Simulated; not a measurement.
**A defect in a wire: Ge wire along [110], 2 atoms a period, H-terminated, Sn in place of one edge or surface Ge**

Aim: how much does this defect scatter, and at which energies?

Calculated with an electronic-structure code; DFT PBE, plane waves, PAW; relaxation of a wire's period, in the first sound run; inputs show where later runs differ.

Most raw output is cut from this account.

### 1. Starting point

The cell holds 6 atoms: 4 H and 2 Ge. Cell: a = 10.041 Å, b = 9.347 Å, c = 4.073 Å, α = 90.0°, β = 90.0°, γ = 90.0°. Vacuum lies along a and b. The structure's axis is c.

### 2. Relaxation of atoms and period

Band widths follow the bond lengths, so the wire is relaxed first. The atoms and the third cell vector are free; the box across stays fixed as vacuum. A Fermi-Dirac smearing is set since the result may be a metal. The pressure printed is a third of the stress's trace over the whole box, vacuum included; only the stress along the axis is relaxed.

The input, input.yaml:

```yaml
crystal:
  lattice:
    - [10.041, 0.0, 0.0]
    - [0.0, 9.347, 0.0]
    - [0.0, 0.0, 4.0729350596]
  atoms:
    - { symbol: H, position: [0.338611692, 0.363753076, 0.0] }
    - { symbol: Ge, position: [0.428310569, 0.500025106, 0.0] }
    - { symbol: Ge, position: [0.571722579, 0.500025106, 0.5] }
    - { symbol: H, position: [0.661421456, 0.363753076, 0.5] }
    - { symbol: H, position: [0.661421456, 0.636297136, 0.5] }
    - { symbol: H, position: [0.338611692, 0.636297136, 0.0] }
kpoints:
  mp_grid: { grid: [1, 1, 20] }
scf:
  occupations: { method: fermi_dirac, width: 0.05 }
hamiltonian:
  xc: pbe
relax:
  cell: { fix: [a, b, alpha, beta, gamma] }
  max_steps: 60
```

Started as:

```bash
$ dft run input.yaml --threads 4 --pin off --max-ram 16384MiB --backend cpu --events-out ev --progress --plain --runs-dir out
```

The job ended after 6.6 s (4 threads of Arm Neoverse V2, shared host; peak memory 0.65 GiB; 23 s of CPU time).

Relaxation path:

```csv
step,energy less that of the first step (eV),largest force component (eV/Å),pressure (GPa),volume (Å³)
1,0.0000,0.4926,-0.48,382.26
2,-0.0295,0.4183,0.07,385.57
3,-0.0431,0.0264,-0.05,383.05
4,-0.0438,0.0094,-0.03,382.27
5,-0.0441,0.0019,0.00,381.42
6*,-0.0440,0.0019,0.00,381.42
```

Relaxation steps marked * repeat the geometry before them on a plane-wave basis chosen anew for their cell, so energy and pressure can jump there.

Forces are held to the 8 operations that the run works with; a distortion that breaks them can't arise in this run.

```csv
cell as run,before,after,change
c (Å),4.073,4.064,-0.2 %
```

The atoms that moved most (Å, along periodic axes as changes of fractional coordinates times the final cell, across vacuum about the mean position):

```csv
atom,dx,dy,dz,length
Ge2,0.046,0.000,0.000,0.046
Ge3,-0.046,0.000,0.000,0.046
H5,-0.029,-0.031,0.000,0.042
H6,0.029,-0.031,0.000,0.042
H4,-0.029,0.031,0.000,0.042
H1,0.029,0.031,0.000,0.042
```

The relaxed structure:

```xyz
6
Lattice="10.0410 0.0000 0.0000 0.0000 9.3470 0.0000 0.0000 0.0000 4.0640" Properties=species:S:1:pos:R:3
H     3.4294    3.4306    0.0000
Ge    4.3463    4.6737    0.0000
Ge    5.6950    4.6737    2.0320
H     6.6120    3.4306    2.0320
H     6.6120    5.9169    2.0320
H     3.4294    5.9169    0.0000
```

Numbers from this step:

* cell length along the wire: 4.064 Å

The cell's length comes to 4.064 Å with spin left out.

### 3. The perfect wire

This step: DFT PBE, plane waves, PAW; channels and complex bands of a perfect wire.

At the relaxed period the Bloch states of the perfect wire are found at each energy: those that move forward count the open channels, and those that decay describe how a disturbance dies away inside the wire itself. An energy step of 0.035 eV is under the 0.039 eV that the program asks for its thermal average at 300 K.

The input, input.yaml:

```yaml
crystal:
  lattice:
    - [10.041, 0.0, 0.0]
    - [0.0, 9.347, 0.0]
    - [0.0, 0.0, 4.0640434509]
  atoms:
    - { symbol: H, position: [0.341535919, 0.367022257, 0.0] }
    - { symbol: Ge, position: [0.432855664, 0.500025106, 0.0] }
    - { symbol: Ge, position: [0.567177484, 0.500025106, 0.5] }
    - { symbol: H, position: [0.658497229, 0.367022257, 0.5] }
    - { symbol: H, position: [0.658497229, 0.633027955, 0.5] }
    - { symbol: H, position: [0.341535919, 0.633027955, 0.0] }
kpoints:
  mp_grid: { grid: [1, 1, 20] }
scf:
  occupations: { method: fermi_dirac, width: 0.05 }
hamiltonian:
  xc: pbe
output:
  transmission:
    e_range: [-1.26, 1.26]
    de: 0.035
    kmesh: [1, 1]
    reduced_basis: true
    leads: [[0, 0]]
basis:
  ecutwfc: "350 eV"
```

It took 61 s on 4 threads; peak memory 0.74 GiB.

Numbers from this step:

| Property | Result |
| --- | --- |
| channels at the energy nearest the Fermi level, one spin | 0 |
| slowest decay in the lead at the energy nearest the Fermi level | 0.1462 Å⁻¹ |
| band gap | 2.931 eV |

The open channels of the lead, one spin stays at 0 for energy from -1.26 to 1.26 eV.

The slowest values at each energy, most degenerate partners merged, listed up to 1.5 1/Å. Table of Im kz of the slowest decaying states by energy, zero at the Fermi level:

```csv
energy (eV),decay 1 (Å⁻¹),decay 2 (Å⁻¹),decay 3 (Å⁻¹),decay 4 (Å⁻¹)
-1.190,0.0917,0.596,0.744,1.10
-1.085,0.105,0.594,0.744,1.09
-1.015,0.112,0.594,0.743,1.08
-0.910,0.121,0.592,0.742,1.07
-0.805,0.128,0.589,0.741,1.05
-0.700,0.133,0.586,0.740,1.04
-0.595,0.138,0.583,0.738,1.03
-0.490,0.141,0.579,0.735,1.01
-0.385,0.144,0.575,0.733,0.998
-0.315,0.145,0.572,0.731,0.989
-0.210,0.146,0.567,0.728,0.975
-0.105,0.147,0.562,0.724,0.960
0.000,0.146,0.556,0.721,0.945
0.105,0.145,0.550,0.717,0.930
0.210,0.143,0.544,0.713,0.915
0.315,0.141,0.537,0.708,0.900
0.385,0.139,0.532,0.705,0.889
0.490,0.135,0.525,0.700,0.873
0.595,0.130,0.517,0.695,0.857
0.700,0.125,0.508,0.690,0.840
0.805,0.118,0.500,0.684,0.823
0.910,0.110,0.490,0.678,0.806
1.015,0.101,0.480,0.672,0.788
1.085,0.0941,0.474,0.668,0.776
1.190,0.0813,0.463,0.661,0.757
```

By hand: a barrier of this wire, of length L, would pass T ∝ exp(−2κL) at this energy; with κ = 0.146 Å⁻¹ one decade takes ln 10 / (2κ) = 7.87 Å.

At the computed energy nearest the Fermi level there are 0 channels a spin; the gap is 2.93 eV.

### 4. Relaxation of the scattering region

This step: DFT PBE, plane waves, PAW; relaxation of a junction in a wire, ends held.

System of this step: Ge wire along [110], 2 atoms a period, H-terminated, Sn in place of one edge or surface Ge. The cell holds 42 atoms: 28 H, 13 Ge and 1 Sn. Cell: a = 10.041 Å, b = 9.347 Å, c = 28.448 Å, α = 90.0°, β = 90.0°, γ = 90.0°. Regions: held atoms, 24 atoms (16 H and 8 Ge); free atoms, 18 atoms (12 H, 5 Ge and 1 Sn). Vacuum lies along a and b. The structure's axis is c.

18 atoms at the defect are free to relax, while 24 stay where the perfect wire has them, so that the ends still repeat as a lead. The cutoff is set under the files' recommended one to save time.

The input, input.yaml:

```yaml
crystal:
  lattice:
    - [10.041, 0.0, 0.0]
    - [0.0, 9.347, 0.0]
    - [0.0, 0.0, 28.4483041561]
  atoms:
    - { symbol: H, position: [0.341535919, 0.367022257, 0.0] }
    - { symbol: Ge, position: [0.432855664, 0.500025106, 0.0] }
    - { symbol: Ge, position: [0.567177484, 0.500025106, 0.071428571] }
    - { symbol: H, position: [0.658497229, 0.367022257, 0.071428571] }
    - { symbol: H, position: [0.658497229, 0.633027955, 0.071428571] }
    - { symbol: H, position: [0.341535919, 0.633027955, 0.0] }
    - { symbol: H, position: [0.341535919, 0.367022257, 0.142857143] }
    - { symbol: Ge, position: [0.432855664, 0.500025106, 0.142857143] }
[... 30 atom lines left out ...]
    - { symbol: Ge, position: [0.567177484, 0.500025106, 0.928571429] }
    - { symbol: H, position: [0.658497229, 0.367022257, 0.928571429] }
    - { symbol: H, position: [0.658497229, 0.633027955, 0.928571429] }
    - { symbol: H, position: [0.341535919, 0.633027955, 0.857142857] }
magnetization:
  spin_polarized: true
kpoints:
  mp_grid: { grid: [1, 1, 1] }
scf:
  occupations: { method: fermi_dirac, width: 0.1 }
hamiltonian:
  xc: pbe
relax:
  constraints:
    - { sites: [0, 1, 2, 3, 4, 5, 6, 7, 8, 9, 10, 11, 30, 31, 32, 33, 34, 35, 36, 37, 38, 39, 40, 41] }
  f_tol: 0.06
  max_steps: 35
basis:
  ecutwfc: "350 eV"
```

It took 39 s on 4 threads; peak memory 2.3 GiB; 2.5 min of CPU time.

Relaxation path:

```csv
step,energy less that of the first step (eV),largest force component (eV/Å)
1,0.0000,2.7526
2,-0.8063,0.3029
3,-0.8317,0.1037
4,-0.8415,0.0456
```

The atoms that moved most (Å):

```csv
atom,dx,dy,dz,length
H22,0.204,-0.154,-0.025,0.257
H23,0.204,0.154,-0.025,0.257
Ge20,-0.050,0.000,-0.130,0.139
H19,-0.048,-0.002,-0.125,0.134
H24,-0.048,0.002,-0.125,0.134
Sn21,0.101,0.000,-0.025,0.104
H25,-0.029,-0.002,0.097,0.101
H30,-0.029,0.002,0.097,0.101
```

The largest force component on a free atom ends at 0.046 eV/Å, under the limit of 0.06. Sn ends nearest to H at 1.73 Å, H at 1.73 Å, Ge at 2.61 Å and Ge at 2.61 Å.

### 5. The open system

This step: DFT PBE, plane waves, PAW; transmission of a junction in a wire.

The cell is now read as a scatterer between two semi-infinite leads, named by two sites one period apart. The scattering states in its self-consistent potential are matched to the leads' states at each energy. One point across is taken, as for a wire in vacuum.

The input, input.yaml:

```yaml
crystal:
  lattice:
    - [10.041, 0.0, 0.0]
    - [0.0, 9.347, 0.0]
    - [0.0, 0.0, 28.4483041561]
  atoms:
    - { symbol: H, position: [0.341535919, 0.367022257, 0.0] }
    - { symbol: Ge, position: [0.432855664, 0.500025106, 0.0] }
    - { symbol: Ge, position: [0.567177484, 0.500025106, 0.071428571] }
    - { symbol: H, position: [0.658497229, 0.367022257, 0.071428571] }
    - { symbol: H, position: [0.658497229, 0.633027955, 0.071428571] }
    - { symbol: H, position: [0.341535919, 0.633027955, 0.0] }
    - { symbol: H, position: [0.341535919, 0.367022257, 0.142857143] }
    - { symbol: Ge, position: [0.432855664, 0.500025106, 0.142857143] }
[... 30 atom lines left out ...]
    - { symbol: Ge, position: [0.567177484, 0.500025106, 0.928571429] }
    - { symbol: H, position: [0.658497229, 0.367022257, 0.928571429] }
    - { symbol: H, position: [0.658497229, 0.633027955, 0.928571429] }
    - { symbol: H, position: [0.341535919, 0.633027955, 0.857142857] }
kpoints:
  mp_grid: { grid: [1, 1, 3] }
scf:
  occupations: { method: fermi_dirac, width: 0.05 }
hamiltonian:
  xc: pbe
output:
  transmission:
    e_range: [-1.26, 1.26]
    de: 0.035
    kmesh: [1, 1]
    reduced_basis: true
    leads: [[37, 1]]
  dos: { projected: true, e_range: [-4, 3] }
  write_potential: true
  write_density: true
  volumetric_format: npy
  elf: true
basis:
  ecutwfc: "350 eV"
```

Wall time 2.7 min (4 threads); peak memory 5.2 GiB.

This step gave:

- transmission at the energy nearest the Fermi level, one spin: 0
- step of the lead's Hamiltonian: 19.1 meV
- slowest decay in the lead at the energy nearest the Fermi level: 0.1454 Å⁻¹

The transmission, one spin stays at 0 for energy from -1.26 to 1.26 eV.

The open channels of the lead, one spin stays at 0 for energy from -1.26 to 1.26 eV.

Projected DOS an atom over height of the atomic layer and energy from the Fermi level. Layers: Ge Ge Ge Ge Ge Ge Ge Sn Ge Ge Ge Ge Ge Ge (hydrogen named only where alone); broadened by a Gaussian of 0.15 eV, since few k-points sample the long cell.

Ten even steps from '0' (0.00 states/eV) to '9' (1.37 states/eV), each cell a mean:
```
00000000000000
00000000000000
00000000000000
00000000000000
00000000000000
00000000000000
00000000000000
00000000000000
00000000000000
00000000000000
00000000000000
00000000000000
00000011100000
00000000000000
00000000000000
00000000000000
00000001000000
22111123211222
44432344433444
43333444443334
55556549566555
77888745478777
```
Columns: height of the atomic layer (Å) from 0 to 26.4; rows upwards: energy from the Fermi level (eV) from -3.98 to 1.47.

Electrostatic potential energy in the ca plane at fractional y = 0.500, with atoms of Ge and Sn within 0.2 Å of it. With pseudopotentials it is smooth inside the atoms' cores, unlike the true potential.

Ten even steps from '0' (-38 eV) to '9' (2 eV), each cell a mean:
```
99999999999999999999999999999999999999999999
99999999999999999999999999999999999999999999
99999999999999999999999999999999999999999999
99999999999999999999999999999999999999999999
99999999999999999999999999999999999999999999
99999999999999999999999999999999999999999999
99999999999999999999988899999999999999999999
78999999988889999998765678999999877899999998
24799999852257999997457557999997422579999975
01589998610015899986599956899985000168999851
00588888510005888886599956888885000158888851
13675457631136754577556557754576311476435773
67741004776677410047766677300147766773001477
98730002788987300027898987200037899872000378
99841004799998410037999997400148999974101589
99875457899999754578999998754579999987556899
99998889999999988899999999988899999999989999
99999999999999999999999999999999999999999999
99999999999999999999999999999999999999999999
99999999999999999999999999999999999999999999
99999999999999999999999999999999999999999999
99999999999999999999999999999999999999999999
99999999999999999999999999999999999999999999
99999999999999999999999999999999999999999999
```
Columns run along c (16.0 Å, from fractional 0.22 to 0.78 of the cell; values clipped at the 3rd and 97th percentile), rows up along a (10.0 Å). Atoms in or near the plane, at fractional coordinates: Ge at (0.28, 0.43), Ge at (0.35, 0.56), Ge at (0.42, 0.43), Sn at (0.50, 0.58), Ge at (0.57, 0.43), Ge at (0.64, 0.57), Ge at (0.71, 0.43).

ELF in the ca plane at fractional y = 0.500, with atoms of Ge and Sn within 0.2 Å of it. It is the smooth field of the valence electrons, not physical close to the nuclei.

Ten even steps from '0' (0.00) to '9' (0.77), each cell a mean:
```
00000000000000000000000000000000000000000000
00000000000000000000000000000000000000000000
00000000000000000000000000000000000000000000
00000000000000000000000000000000000000000000
00000000000000000000000000000000000000000000
11000000012221000000011110000000111100000001
32100001233332100001233321000012333210000023
44310002333333210002344442100023444320000134
33321123332123331123333343211233333332112333
02454455420003455455410135644554101356445541
02687688520013687788510048976885100479768851
25896568842235985569842379754797423797546984
68962126974458841137976698411379756984113797
68740004776568630015776675200257766752001577
34432124443235431124432244311344323443113443
01344444311012344443210013444432100134444321
00134443100000234443100002344321000023444210
00012221000000112221000001222210000011222100
00000100000000000100000000000000000000000000
00000000000000000000000000000000000000000000
00000000000000000000000000000000000000000000
00000000000000000000000000000000000000000000
00000000000000000000000000000000000000000000
00000000000000000000000000000000000000000000
```
Columns run along c (16.0 Å, from fractional 0.36 to 0.93 of the cell), rows up along a (10.0 Å). Atoms in or near the plane, at fractional coordinates: Ge at (0.42, 0.43), Sn at (0.50, 0.58), Ge at (0.57, 0.43), Ge at (0.64, 0.57), Ge at (0.71, 0.43), Ge at (0.79, 0.57), Ge at (0.86, 0.43).

Valence density in the ca plane at fractional y = 0.500, with atoms of Ge and Sn within 0.2 Å of it. It is the smooth field of the valence electrons, not physical close to the nuclei.

Ten steps, logarithmic in the rise over the least value, from '0' (0 e/Å³) to '9' (37 e/Å³), each cell a mean:
```
00000000000000000000000000000000000000000000
00000000000000000000000000000000000000000000
00000000000000000000000000000000000000000000
00000000000000000000000000000000000000000000
00000000000000000000000000000000000000000000
00000000000000000000000000000000000000000000
00000000000000000000000000000000000000000000
10000000001100000000011100000000011000000000
32100000013310000000245420000001233100000001
84100000147841000001367631000001488410000014
95211111248952111111367631111112598411111124
53212221225532122211234321122212244211222112
11125752111111257521111111257521111112675211
00137973110011379731000001379731000113797210
00025752100000257521000001256420000012564100
00011211000000112110000000112100000001121000
00000000000000000000000000000000000000000000
00000000000000000000000000000000000000000000
00000000000000000000000000000000000000000000
00000000000000000000000000000000000000000000
00000000000000000000000000000000000000000000
00000000000000000000000000000000000000000000
00000000000000000000000000000000000000000000
00000000000000000000000000000000000000000000
```
Columns run along c (16.0 Å, from fractional 0.22 to 0.78 of the cell), rows up along a (10.0 Å). Atoms in or near the plane, at fractional coordinates: Ge at (0.28, 0.43), Ge at (0.35, 0.56), Ge at (0.42, 0.43), Sn at (0.50, 0.58), Ge at (0.57, 0.43), Ge at (0.64, 0.57), Ge at (0.71, 0.43).

The transmission at the computed energy nearest the Fermi level is 0, with 0 channels a spin open in the lead. The lead's Hamiltonian steps by 19.1 meV, which the program lets pass, though it counts in the error estimate.

### 6. Results

**Reading.** The undoped leads have a gap, so the conductance at their level is exponentially small; the transmission in the bands is what a gate or doping would reach. Transport is coherent and elastic here: the atoms are frozen, so scattering by vibrations plays no part. A cutoff under the files' recommended one was taken to save time; its effect on T(E) was not tested here.

[Logs are printed without paths, hosts, clocks, repeated set-up lines and the standing remarks that a program may print on its own settings, such as how far it seeks lower states.]

[Hosts, paths, dates, database ids (printed as entryN), source tags and the programs' standing remarks are cut or masked in the printed files.]
